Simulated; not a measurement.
**Pt(100) / 5 layers LiF / Pt(100): current against voltage**

How does Pt(100) / 5 layers LiF / Pt(100) conduct as the bias rises, and where does the voltage fall?

Main program and level: unnamed code; plane-wave DFT, PBE+D3(BJ), PAW files; relaxation of a short slab with its lowest layers held; PAW set soft_1, in the first sound run; inputs show where later runs differ.

**1. The starting structure**

The cell holds 18 atoms: 8 Pt, 5 F and 5 Li. Its edges and angles: a = 2.773 Å, b = 2.773 Å, c = 40.831 Å, α = 90.0°, β = 90.0°, γ = 90.0°. It derives from LiF and Pt. Vacuum lies along c.

**2. Relaxation of a short slab**

The distances at the junction aren't known in advance. A short slab of four layers a side finds them cheaply; its lowest layers are held. D3(BJ) dispersion is added in case the barrier binds weakly; it also acts between the metal's atoms, where it tends to overbind.

Input file input.yaml:

```yaml
crystal:
  lattice:
    - [2.7731313745, 0.0, 0.0]
    - [0.0, 2.7731313745, 0.0]
    - [0.0, 0.0, 40.8313370697]
  atoms:
    - { symbol: Pt, position: [0.5, 0.5, 0.1469459594] }
    - { symbol: Pt, position: [0.0, 0.0, 0.1949703481] }
    - { symbol: Pt, position: [0.5, 0.5, 0.2429947367] }
    - { symbol: Pt, position: [0.0, 0.0, 0.2910191253] }
    - { symbol: F, position: [0.0, 0.0, 0.3620430057] }
    - { symbol: Li, position: [0.5, 0.5, 0.3620430057] }
    - { symbol: F, position: [0.5, 0.5, 0.4126532579] }
    - { symbol: Li, position: [0.0, 0.0, 0.4126532579] }
    - { symbol: F, position: [0.0, 0.0, 0.4632635101] }
    - { symbol: Li, position: [0.5, 0.5, 0.4632635101] }
    - { symbol: F, position: [0.5, 0.5, 0.5138737624] }
    - { symbol: Li, position: [0.0, 0.0, 0.5138737624] }
    - { symbol: F, position: [0.0, 0.0, 0.5644840146] }
    - { symbol: Li, position: [0.5, 0.5, 0.5644840146] }
    - { symbol: Pt, position: [0.0, 0.0, 0.635507895] }
    - { symbol: Pt, position: [0.5, 0.5, 0.6835322836] }
    - { symbol: Pt, position: [0.0, 0.0, 0.7315566722] }
    - { symbol: Pt, position: [0.5, 0.5, 0.7795810609] }
kpoints:
  mp_grid: { grid: [9, 9, 1] }
hamiltonian:
  xc: pbe
  dispersion: d3bj
  pseudopotentials: { kind: paw, paw: { folder: soft_1 } }
scf:
  occupations: { method: fermi_dirac, width: 0.1 }
relax:
  f_tol: 0.03
  max_steps: 80
  constraints: [{ sites: [0, 1] }]
output:
  write_potential: true
  write_density: true
  volumetric_format: npy
```

On the command line:

```console
$ dft run input.yaml --threads 4 --pin off --max-ram 15360MiB --backend cpu --events-out ev --progress --plain --runs-dir out
```

Numbers of over 12 decimals in the logs are rounded to 6 here.

What it wrote:

```text
Warning: crystal.symmetry: narrowed to the stabiliser of the relax constraints — unitary ops 16 → 8; lowered at sites 0, 1, 16, 17 (the operations that carried what is held of a site onto what its image site leaves free; the constrained walk keeps no symmetry that its constraints do not admit)
Engine: dft, aarch64-unknown-linux-gnu
Pseudopotentials: kind: paw
Pseudopotential: Pt, paw, valence charge 18, recommended cutoff 420 eV (normal), soft_1/Pt.paw
Pseudopotential: F, paw, valence charge 7, recommended cutoff 420 eV (normal), soft_1/F.paw
Pseudopotential: Li, paw, valence charge 3, recommended cutoff 420 eV (normal), soft_1/Li.paw
Functional definition: PBE
  parameter kappa = 0.804
  parameter beta = 0.066725
  exchange = pbe_x(kappa = kappa, mu = beta*pi^2/3)
  correlation = pbe_c(beta = beta)
Crystal: 18 atoms, lattice volume = 314.004 Å³
Basis set: ecut = 420 eV, 6237 PW (Γ), exchange–correlation on 40×40×576 points (8 copies of the dense FFT grid, shifted against one another)
Bands: 117, of which v1, the nominal top of the filled ones, is band 97 counted from 1 (96 counted from 0)
Symmetry: 8 space group operations
k-points: 15 of 81
Non-local potential: Pt, projectors of the file, l = 0: 3, l = 1: 2, l = 2: 2, l = 3: 1
Non-local potential: F, projectors of the file, l = 0: 2, l = 1: 2, l = 2: 1
Non-local potential: Li, projectors of the file, l = 0: 3, l = 1: 2, l = 2: 1
PAW form: soft (Blöchl's): semilocal exchange-correlation on the pseudo side does not see the compensation charge
PAW one-centre angular grid: Pt, 590 points (default); XC on 64 Gauss nodes
PAW one-centre angular grid: F, 110 points (default); XC on 64 Gauss nodes
PAW one-centre angular grid: Li, 110 points (default); XC on 96 Gauss nodes
Initial density: superposition of atomic densities (neutral atoms: chi_scale 0, normalization atom)
Initial wavefunctions: pseudopotential atomic-orbital guess
Functional: x = pbe(κ = 0.804, μ = 0.219515), c = pbe(β = 0.066725)
SCF iter   1: F=—  HF=-105289.703506 eV  |F-HF|=—  |Δ(HF+E_count)|=         —  Δρ=8.98e-2  dr2=8.09e1  ethr=3.10e-3  ⟨swp⟩=7.8  Hψ=7373  notcnv=0  defer=32
preconditioner: auto → LDOS  [metal: Δε(μ)=0.049 eV  Ē_g=9.058 eV  σ=0.100 eV  W_gap=0.12  n_scr=92 (ndim 8)  ℏωp=22.0 eV  f_vac=0.291  D(μ)=11.58/eV (n_scr^D=100)  β→1.0]
SCF iter   2: F=—  HF=-105286.622183 eV  |F-HF|=—  |Δ(HF+E_count)|=    3.08e0  Δρ=7.43e-2  dr2=1.71e1  ethr=3.10e-3  ⟨swp⟩=3.6  Hψ=4593  notcnv=0  defer=76
SCF iter   3: F=—  HF=-105282.119372 eV  |F-HF|=—  |Δ(HF+E_count)|=    4.50e0  Δρ=2.33e-2  dr2=2.19e0  ethr=3.10e-3  ⟨swp⟩=2.9  Hψ=3855  notcnv=0  defer=124
SCF iter   4: F=—  HF=-105281.728441 eV  |F-HF|=—  |Δ(HF+E_count)|=   3.91e-1  Δρ=1.09e-2  dr2=6.40e-1  ethr=1.13e-3  ⟨swp⟩=2.3  Hψ=3059  notcnv=0  defer=134
SCF iter   5: F=—  HF=-105281.661896 eV  |F-HF|=—  |Δ(HF+E_count)|=   6.65e-2  Δρ=3.50e-3  dr2=1.47e-1  ethr=3.30e-4  ⟨swp⟩=2.1  Hψ=2720  notcnv=0  defer=130
SCF iter   6: F=—  HF=-105281.654722 eV  |F-HF|=—  |Δ(HF+E_count)|=   7.17e-3  Δρ=1.98e-3  dr2=3.79e-2  ethr=7.56e-5  ⟨swp⟩=2.0  Hψ=2200  notcnv=0  defer=130
SCF iter   7: F=—  HF=-105281.653193 eV  |F-HF|=—  |Δ(HF+E_count)|=   1.53e-3  Δρ=7.34e-4  dr2=5.27e-3  ethr=1.96e-5  ⟨swp⟩=2.0  Hψ=2445  notcnv=0  defer=132
SCF iter   8: F=—  HF=-105281.652507 eV  |F-HF|=—  |Δ(HF+E_count)|=   6.86e-4  Δρ=3.64e-4  dr2=8.20e-4  ethr=2.71e-6  ⟨swp⟩=2.0  Hψ=2439  notcnv=0  defer=132
SCF iter   9: F=—  HF=-105281.652459 eV  |F-HF|=—  |Δ(HF+E_count)|=   4.76e-5  Δρ=2.05e-4  dr2=1.85e-4  ethr=4.23e-7  ⟨swp⟩=2.2  Hψ=2427  notcnv=0  defer=132
SCF iter  10: F=—  HF=-105281.652452 eV  |F-HF|=—  |Δ(HF+E_count)|=   6.89e-6  Δρ=8.18e-5  dr2=3.10e-5  ethr=9.56e-8  ⟨swp⟩=2.5  Hψ=2328  notcnv=0  defer=132
SCF iter  11: F=-105281.652452 eV  HF=-105281.652456 eV  |F-HF|=3.91e-6  |Δ(HF+E_count)|=   4.03e-6  Δρ=2.18e-5  dr2=5.78e-6  ethr=1.16e-8  ⟨swp⟩=11.3  Hψ=15653  notcnv=0
SCF 1 converged in 11 iterations: F = -105281.652452 eV  dr2 = 5.78e-6
  greatest PAW one-centre occupation: 1.000 electrons in one spin orbital (limit 2), on the Pt atom at site 15 (counted from 0), in its partial waves of l = 0
relax step   1: F+E_penalty+E_count = -105281.65245213 eV  Δ(F+E_penalty+E_count) = +0.000e0 eV  max|allowed force component| = 1.082e-1 eV/Å  Δτ_max = 0.0000 Å  (11 SCF iters, dr2 threshold 2.25e-5 eV, accepted)
Initial density: handed on by an earlier stage of this run
Initial wavefunctions: those handed on with the density
SCF iter   1: F=—  HF=-105281.757095 eV  |F-HF|=—  |Δ(HF+E_count)|=         —  Δρ=1.43e-2  dr2=7.15e0  ethr=3.10e-3  ⟨swp⟩=5.4  Hψ=4719  notcnv=0  defer=48
preconditioner: auto → LDOS  [metal: Δε(μ)=0.012 eV  Ē_g=10.480 eV  σ=0.100 eV  W_gap=0.03  n_scr=92 (ndim 8)  ℏωp=23.0 eV  f_vac=0.298  D(μ)=14.67/eV (n_scr^D=128)  β→1.0]
SCF iter   2: F=—  HF=-105281.707878 eV  |F-HF|=—  |Δ(HF+E_count)|=   4.92e-2  Δρ=5.51e-3  dr2=2.68e-1  ethr=3.10e-3  ⟨swp⟩=2.0  Hψ=2168  notcnv=0  defer=94
SCF iter   3: F=—  HF=-105281.678871 eV  |F-HF|=—  |Δ(HF+E_count)|=   2.90e-2  Δρ=3.79e-3  dr2=6.21e-2  ethr=1.38e-4  ⟨swp⟩=2.7  Hψ=3157  notcnv=0  defer=114
SCF iter   4: F=—  HF=-105281.664739 eV  |F-HF|=—  |Δ(HF+E_count)|=   1.41e-2  Δρ=5.31e-4  dr2=3.54e-3  ethr=3.20e-5  ⟨swp⟩=2.7  Hψ=2958  notcnv=0  defer=114
SCF iter   5: F=—  HF=-105281.664395 eV  |F-HF|=—  |Δ(HF+E_count)|=   3.44e-4  Δρ=2.77e-4  dr2=5.52e-4  ethr=1.83e-6  ⟨swp⟩=2.9  Hψ=2719  notcnv=0  defer=114
SCF iter   6: F=—  HF=-105281.664364 eV  |F-HF|=—  |Δ(HF+E_count)|=   3.11e-5  Δρ=1.49e-4  dr2=1.75e-4  ethr=2.84e-7  ⟨swp⟩=2.0  Hψ=2275  notcnv=0  defer=114
SCF iter   7: F=—  HF=-105281.664353 eV  |F-HF|=—  |Δ(HF+E_count)|=   1.09e-5  Δρ=7.82e-5  dr2=4.82e-5  ethr=9.02e-8  ⟨swp⟩=2.0  Hψ=2012  notcnv=0  defer=114
SCF iter   8: F=—  HF=-105281.663795 eV  |F-HF|=—  |Δ(HF+E_count)|=   5.59e-4  Δρ=2.84e-5  dr2=8.23e-6  ethr=2.49e-8  ⟨swp⟩=2.0  Hψ=2631  notcnv=0  defer=108
SCF iter   9: F=—  HF=-105281.663795 eV  |F-HF|=—  |Δ(HF+E_count)|=   4.36e-7  Δρ=1.55e-5  dr2=1.55e-6  ethr=4.24e-9  ⟨swp⟩=2.1  Hψ=2485  notcnv=0  defer=108
SCF iter  10: F=—  HF=-105281.663795 eV  |F-HF|=—  |Δ(HF+E_count)|=   7.08e-8  Δρ=5.39e-6  dr2=1.39e-7  ethr=7.98e-10  ⟨swp⟩=2.1  Hψ=2447  notcnv=0  defer=108
SCF iter  11: F=-105281.663795 eV  HF=-105281.663795 eV  |F-HF|=2.97e-8  |Δ(HF+E_count)|=   4.46e-8  Δρ=2.07e-6  dr2=5.44e-8  ethr=5.15e-11  ⟨swp⟩=9.7  Hψ=11971  notcnv=0
SCF 2 converged in 11 iterations: F = -105281.663795 eV  dr2 = 5.44e-8
  greatest PAW one-centre occupation: 1.000 electrons in one spin orbital (limit 2), on the Pt atom at site 16 (counted from 0), in its partial waves of l = 0
[...]
SCF iter   5: F=—  HF=-105281.670423 eV  |F-HF|=—  |Δ(HF+E_count)|=   6.84e-4  Δρ=1.21e-4  dr2=1.33e-4  ethr=2.53e-7  ⟨swp⟩=2.5  Hψ=2680  notcnv=0  defer=125
SCF iter   6: F=—  HF=-105281.670415 eV  |F-HF|=—  |Δ(HF+E_count)|=   8.19e-6  Δρ=5.46e-5  dr2=2.99e-5  ethr=6.86e-8  ⟨swp⟩=2.0  Hψ=2293  notcnv=0  defer=125
SCF iter   7: F=—  HF=-105281.670415 eV  |F-HF|=—  |Δ(HF+E_count)|=   3.94e-7  Δρ=3.30e-5  dr2=8.28e-6  ethr=1.54e-8  ⟨swp⟩=1.8  Hψ=1931  notcnv=0  defer=125
SCF iter   8: F=—  HF=-105281.670415 eV  |F-HF|=—  |Δ(HF+E_count)|=   2.37e-7  Δρ=1.76e-5  dr2=2.82e-6  ethr=4.27e-9  ⟨swp⟩=1.9  Hψ=2065  notcnv=0  defer=125
SCF iter   9: F=-105281.670414 eV  HF=-105281.670415 eV  |F-HF|=1.61e-7  |Δ(HF+E_count)|=   1.24e-8  Δρ=4.73e-6  dr2=2.29e-7  ethr=7.76e-10  ⟨swp⟩=10.4  Hψ=12842  notcnv=0
SCF 3 converged in 9 iterations: F = -105281.670414 eV  dr2 = 2.29e-7
relax step   3: F+E_penalty+E_count = -105281.67041445 eV  Δ(F+E_penalty+E_count) = -6.619e-3 eV  max|allowed force component| = 7.494e-2 eV/Å  Δτ_max = 0.0689 Å  (9 SCF iters, dr2 threshold 1.51e-6 eV, accepted)
[...]
relax step   4: F+E_penalty+E_count = -105281.67894551 eV  Δ(F+E_penalty+E_count) = -8.531e-3 eV  max|allowed force component| = 4.583e-2 eV/Å  Δτ_max = 0.1981 Å  (10 SCF iters, dr2 threshold 1.31e-6 eV, accepted)
SCF iter   1: F=—  HF=-105281.692685 eV  |F-HF|=—  |Δ(HF+E_count)|=         —  Δρ=4.19e-3  dr2=2.26e-1  ethr=2.45e-3  ⟨swp⟩=3.9  Hψ=3557  notcnv=0  defer=95
preconditioner: auto → LDOS  [metal: Δε(μ)=0.009 eV  Ē_g=10.529 eV  σ=0.100 eV  W_gap=0.02  n_scr=92 (ndim 8)  ℏωp=23.0 eV  f_vac=0.303  D(μ)=14.99/eV (n_scr^D=138)  β→1.0]
SCF iter   2: F=—  HF=-105281.687508 eV  |F-HF|=—  |Δ(HF+E_count)|=   5.18e-3  Δρ=2.28e-3  dr2=3.34e-2  ethr=1.17e-4  ⟨swp⟩=2.0  Hψ=2999  notcnv=0  defer=115
SCF iter   3: F=—  HF=-105281.681462 eV  |F-HF|=—  |Δ(HF+E_count)|=   6.05e-3  Δρ=8.79e-4  dr2=3.75e-3  ethr=1.72e-5  ⟨swp⟩=2.6  Hψ=2906  notcnv=0  defer=115
SCF iter   4: F=—  HF=-105281.680741 eV  |F-HF|=—  |Δ(HF+E_count)|=   7.21e-4  Δρ=1.63e-4  dr2=3.61e-4  ethr=1.93e-6  ⟨swp⟩=2.9  Hψ=3122  notcnv=0  defer=115
SCF iter   5: F=—  HF=-105281.680708 eV  |F-HF|=—  |Δ(HF+E_count)|=   3.29e-5  Δρ=7.97e-5  dr2=6.11e-5  ethr=1.86e-7  ⟨swp⟩=2.1  Hψ=2452  notcnv=0  defer=115
SCF iter   6: F=—  HF=-105281.680184 eV  |F-HF|=—  |Δ(HF+E_count)|=   5.24e-4  Δρ=4.16e-5  dr2=1.35e-5  ethr=3.15e-8  ⟨swp⟩=2.0  Hψ=2625  notcnv=0  defer=109
SCF iter   7: F=—  HF=-105281.680185 eV  |F-HF|=—  |Δ(HF+E_count)|=   9.70e-8  Δρ=2.65e-5  dr2=4.84e-6  ethr=6.96e-9  ⟨swp⟩=2.0  Hψ=2223  notcnv=0  defer=109
SCF iter   8: F=—  HF=-105281.680184 eV  |F-HF|=—  |Δ(HF+E_count)|=   1.09e-7  Δρ=1.39e-5  dr2=1.59e-6  ethr=2.49e-9  ⟨swp⟩=2.0  Hψ=2278  notcnv=0  defer=110
SCF iter   9: F=—  HF=-105281.680184 eV  |F-HF|=—  |Δ(HF+E_count)|=   1.80e-8  Δρ=4.91e-6  dr2=1.93e-7  ethr=8.22e-10  ⟨swp⟩=1.9  Hψ=2073  notcnv=0  defer=109
SCF iter  10: F=-105281.680184 eV  HF=-105281.680184 eV  |F-HF|=1.46e-9  |Δ(HF+E_count)|=   3.13e-8  Δρ=1.66e-6  dr2=1.57e-8  ethr=5.15e-11  ⟨swp⟩=9.7  Hψ=12044  notcnv=0
SCF 5 converged in 10 iterations: F = -105281.680184 eV  dr2 = 1.57e-8
relax step   5: F+E_penalty+E_count = -105281.68018445 eV  Δ(F+E_penalty+E_count) = -1.239e-3 eV  max|allowed force component| = 2.303e-2 eV/Å  Δτ_max = 0.0533 Å  (10 SCF iters, accepted)
NSCF: frozen V_eff on 15 k-points
the band table was solved once a step of the walk had ended and its energy, with any forces and stress, was formed, with the checks that follow a solve (9120 applications of the Hamiltonian). They found nothing against the state; the energy, forces and stress were not computed again (output.eigenvalues in the input reference)
WARN: The input density's exchange-correlation potential varies sharply where the density is thin. Do not read a vacuum level from v_tot or v_xc, or from such a field of the output density. On a cell that repeats whose density bears no net charge and no dipole along the vacuum's axis use v_es (v_loc + v_h of the components); under efield.dipole_correction with no amplitude use v_es + v_field, which holds any external [...]
SCF converged after 10 iterations
Free energy (F): -105281.680184 eV
Harris-Foulkes:  -105281.680184 eV  (|F-HF|=1.46e-9)
Internal energy: -105281.213121 eV  (E = F + TS)
E sigma→0 (E₀):  -105281.446653 eV
Entropy (-TS):   -0.467064 eV (-25.948 meV/atom)
Fermi energy:    8.064350 eV
--- Per-component energies (eV) ---
  E_band       = -3585.678423
  E_kinetic    = 5853.905640
  E_local      = -245114.670956  (includes V_loc(G=0)·N_el)
  E_nonlocal   = 1971.000516
  E_hartree    = 119711.598856
  E_xc         = -2289.987921
  E_vxc        = -2724.155577  (∫ρ·V_xc dr)
  E_paw        = -77018.128273  (= ΣΔE_a)
  E_vpaw       = -2994.983593  (= ΣTr[D̂ρ^β])
  E_aug_tail   = 0.014171  (compensation charges beyond the density's cutoff)
  E_ewald      = 91611.730696
  E_disp       = -6.675849  (pairwise vdW)
  E_smearing   = -0.467064  (= −TS)
  E_closure    = -0.000000  (closes the sum)
  Σ components = -105281.680184   (vs F -105281.680184, Δ=0.00e0)
--- Forces (eV/Å), atoms counted from 1 ---
  atom   1  Pt    -0.00000000     0.00000000     0.10869638
  atom   2  Pt    -0.00000000     0.00000000    -0.12275175
  atom   3  Pt    -0.00000000     0.00000000     0.01313626
  atom   4  Pt     0.00000000     0.00000000     0.00741795
  atom   5  F     -0.00000000     0.00000000    -0.01408746
  atom   6  Li     0.00000000     0.00000000     0.01144505
  atom   7  F     -0.00000000     0.00000000    -0.00455684
  atom   8  Li     0.00000000     0.00000000     0.00641337
  atom   9  F      0.00000000     0.00000000    -0.00315359
  atom  10  Li    -0.00000000     0.00000000     0.00050895
  atom  11  F     -0.00000000     0.00000000    -0.00692652
  atom  12  Li     0.00000000     0.00000000     0.00721715
  atom  13  F     -0.00000000     0.00000000     0.01816507
  atom  14  Li    -0.00000000     0.00000000    -0.02302538
  atom  15  Pt    -0.00000000     0.00000000     0.00588393
  atom  16  Pt     0.00000000     0.00000000    -0.01659310
  atom  17  Pt    -0.00000000     0.00000000     0.02062706
  atom  18  Pt     0.00000000     0.00000000    -0.00838561
  max |Σ_I F_I| component: 3.09e-5 eV/Å
--- Band table (eV; the first three rows and the last of 15) ---
  k-point 0: bands = [... 93 lower, 7.3504, 7.3504, 7.9950, 8.0017, 8.1872, 8.1913, 8.3059, 8.3059, ... 16 higher]
  k-point 1: bands = [... 93 lower, 7.6682, 7.6762, 7.7078, 7.7111, 7.7157, 7.7223, 8.0209, 8.0231, ... 16 higher]
  k-point 2: bands = [... 93 lower, 7.3252, 7.3320, 7.4870, 7.4908, 8.0866, 8.0871, 8.0873, 8.0911, ... 16 higher]
  k-point 14: bands = [... 93 lower, 8.7414, 8.7487, 8.8768, 8.8864, 10.4258, 10.4336, 12.0356, 12.0436, ... 16 higher]
--- Relaxed structure (5 steps of the walk, 5 accepted, 0 SCFs on fresh bases) ---
  F+E_penalty+E_count = -105281.68018445 eV   max|allowed force component| = 2.303e-2 eV/Å
  atoms:
    - { symbol: Pt, position: [0.500000, 0.500000, 0.146946] }
    - { symbol: Pt, position: [0.0, 0.0, 0.194970] }
    - { symbol: Pt, position: [0.500000, 0.500000, 0.242908] }
    - { symbol: Pt, position: [0, 0.0, 0.290799] }
    - { symbol: F, position: [0, 0.0, 0.358187] }
    - { symbol: Li, position: [0.500000, 0.500000, 0.357686] }
    - { symbol: F, position: [0.500000, 0.500000, 0.407785] }
    - { symbol: Li, position: [0, 0.0, 0.407815] }
    - { symbol: F, position: [0, 0.0, 0.457527] }
    - { symbol: Li, position: [0.500000, 0.500000, 0.457488] }
    - { symbol: F, position: [0.500000, 0.500000, 0.507275] }
    - { symbol: Li, position: [0, 0.0, 0.507079] }
    - { symbol: F, position: [0, 0.0, 0.556810] }
    - { symbol: Li, position: [0.500000, 0.500000, 0.557329] }
    - { symbol: Pt, position: [0, 0.0, 0.623823] }
    - { symbol: Pt, position: [0.500000, 0.500000, 0.671751] }
    - { symbol: Pt, position: [0, 0.0, 0.719702] }
    - { symbol: Pt, position: [0.500000, 0.500000, 0.767385] }
```

It took 2 min on 4 threads of Arm Neoverse V1, shared host; peak memory 1.2 GiB; 7.8 min of CPU time.

Step by step:

| step | energy less that of the first step (eV) | largest force component (eV/Å) |
| --- | --- | --- |
| 1 | 0.0000 | 0.1082 |
| 2 | -0.0113 | 0.1552 |
| 3 | -0.0180 | 0.0749 |
| 4 | -0.0265 | 0.0458 |
| 5 | -0.0277 | 0.0230 |

The atoms that moved most (Å):

| atom | dx | dy | dz | length |
| --- | --- | --- | --- | --- |
| Pt18 | 0.000 | 0.000 | -0.498 | 0.498 |
| Pt17 | 0.000 | 0.000 | -0.484 | 0.484 |
| Pt16 | 0.000 | 0.000 | -0.481 | 0.481 |
| Pt15 | 0.000 | 0.000 | -0.477 | 0.477 |
| F13 | 0.000 | 0.000 | -0.313 | 0.313 |
| Li14 | 0.000 | 0.000 | -0.292 | 0.292 |
| Li12 | 0.000 | 0.000 | -0.277 | 0.277 |
| F11 | 0.000 | 0.000 | -0.269 | 0.269 |

Final coordinates:

```cif
data_structure
_symmetry_space_group_name_H-M 'P 1'
_symmetry_Int_Tables_number 1
_cell_length_a 2.7731
_cell_length_b 2.7731
_cell_length_c 40.8313
_cell_angle_alpha 90.000
_cell_angle_beta 90.000
_cell_angle_gamma 90.000
_cell_volume 314.00
loop_
_atom_site_label
_atom_site_type_symbol
_atom_site_fract_x
_atom_site_fract_y
_atom_site_fract_z
_atom_site_occupancy
Pt1 Pt 0.50000 0.50000 0.14695 1
Pt2 Pt 0.00000 0.00000 0.19497 1
Pt3 Pt 0.50000 0.50000 0.24291 1
Pt4 Pt 0.00000 0.00000 0.29080 1
F5 F 0.00000 0.00000 0.35819 1
Li6 Li 0.50000 0.50000 0.35769 1
F7 F 0.50000 0.50000 0.40778 1
Li8 Li 0.00000 0.00000 0.40782 1
F9 F 0.00000 0.00000 0.45753 1
Li10 Li 0.50000 0.50000 0.45749 1
F11 F 0.50000 0.50000 0.50727 1
Li12 Li 0.00000 0.00000 0.50708 1
F13 F 0.00000 0.00000 0.55681 1
Li14 Li 0.50000 0.50000 0.55733 1
Pt15 Pt 0.00000 0.00000 0.62382 1
Pt16 Pt 0.50000 0.50000 0.67175 1
Pt17 Pt 0.00000 0.00000 0.71970 1
Pt18 Pt 0.50000 0.50000 0.76739 1
```

Numbers from this step:

```yaml
free_energy: -105281.6802 eV
energy_at_zero_smearing: -105281.4467 eV
fermi_energy: 8.064 eV
```

The largest force component on a free atom ends at 0.023 eV/Å, under the tolerance of 0.03, after 5 steps.

[end of part 1 of 2]

[Logs are printed without paths, hosts, clocks, repeated set-up lines and the standing remarks that a program may print on its own settings, such as how far it seeks lower states.]

[Hosts, paths, dates, database ids (printed as entryN), source tags and the programs' standing remarks are cut or masked in the printed files.]
